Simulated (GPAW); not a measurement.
```cif
data_w2co2
_symmetry_space_group_name_H-M 'P 1'
_symmetry_Int_Tables_number 1
_cell_length_a 3.0950
_cell_length_b 3.0950
_cell_length_c 18.5019
_cell_angle_alpha 90.000
_cell_angle_beta 90.000
_cell_angle_gamma 120.000
_cell_volume 153.49
loop_
_atom_site_label
_atom_site_type_symbol
_atom_site_fract_x
_atom_site_fract_y
_atom_site_fract_z
_atom_site_occupancy
O1 O 0.33333 0.66667 0.37834 1
W2 W 0.66667 0.33333 0.44001 1
C3 C 0.00000 0.00000 0.50000 1
W4 W 0.33333 0.66667 0.55999 1
O5 O 0.66667 0.33333 0.62166 1
_calc_subject 'STM contrast on W2CO2 MXene monolayer'
_calc_method 'GPAW, PAW setups; slab in vacuum (and 1 further level or step)'
_calc_program 'GPAW 26.7.0'
_calc_settings_of_one_run 'mode pw, cutoff 500 eV, PBE, k mesh (12, 12), fermi-dirac smearing, smearing width 0.05 eV, nbands 160, dipole on, probe 4.8 Å, height 3 Å, vac 7 Å, STM (-0.5, 0.5) V'
_calc_cost '3 runs, 19 min in all on 1 thread of Arm Neoverse V1, shared host (the runs of this entry)'
_calc_notes 'The layer’s cell and atoms come from the relaxation; spin-orbit coupling and temperature are left out.'
_calc_work_function_upper_and_lower_face '5.797 and 5.804 eV'
_calc_dipole_along_the_normal '4.1e-4 e Å'
_calc_corrugation_at_minus_0p5_v '0.291 Å'
_calc_corrugation_at_0p5_v '0.227 Å'
```

[Logs are printed without paths, hosts, clocks, repeated set-up lines and the standing remarks that a program may print on its own settings, such as how far it seeks lower states.]

[Hosts, paths, dates, database ids (printed as entryN), source tags and the programs' standing remarks are cut or masked in the printed files.]
